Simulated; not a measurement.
```xyz
6
Lattice="3.581 0.000 0.000 -1.790 3.101 0.000 0.000 0.000 25.397" Properties=species:S:1:pos:R:3 subject="1T-IrSSe bilayer (AA) in a perpendicular field" method="plane-wave DFT, PBE-D4, built-in PAW (and 2 further levels or steps)" program="unnamed code" settings_of_one_run="cutoff 420 eV, 18×18×1 k-mesh, smearing width 0.05 eV, 2 layers, stack 1T-IrSSe bilayer (AA), PAW set soft 2" cost="11 runs, 6.8 min in all on 4 threads of Intel Xeon Platinum 8488C (Sapphire Rapids), shared host (the runs of this entry)" notes="The program’s warnings: xc potential rough in thin density. There is no gap over 0.03 eV, with or without the field. The first relaxation ran with spin and lost its moment, and the later runs have none; other magnetic states were not tried. Spin-orbit coupling is left out, which matters for the bands of elements this heavy." gap_without_field="none" work_function_upper_face="5.42 eV" equivalent_conductor_thickness_atoms_held="9.55 Å" equivalent_conductor_thickness_atoms_relaxed="9.58 Å"
Se    1.790    1.034    9.000
Ir    0.000    0.000   10.420
S     0.000    2.067   11.534
Se    1.790    1.034   13.860
Ir    0.000    0.000   15.298
S     0.000    2.067   16.397
```

[Logs are printed without paths, hosts, clocks, repeated set-up lines and the standing remarks that a program may print on its own settings, such as how far it seeks lower states.]

[Hosts, paths, dates, database ids (printed as entryN), source tags and the programs' standing remarks are cut or masked in the printed files.]

[Maps of the electrostatic potential energy from the program leave out the sawtooth potential of an applied field or a dipole correction, so their vacuum need not be flat; planar profiles and work functions include it.]
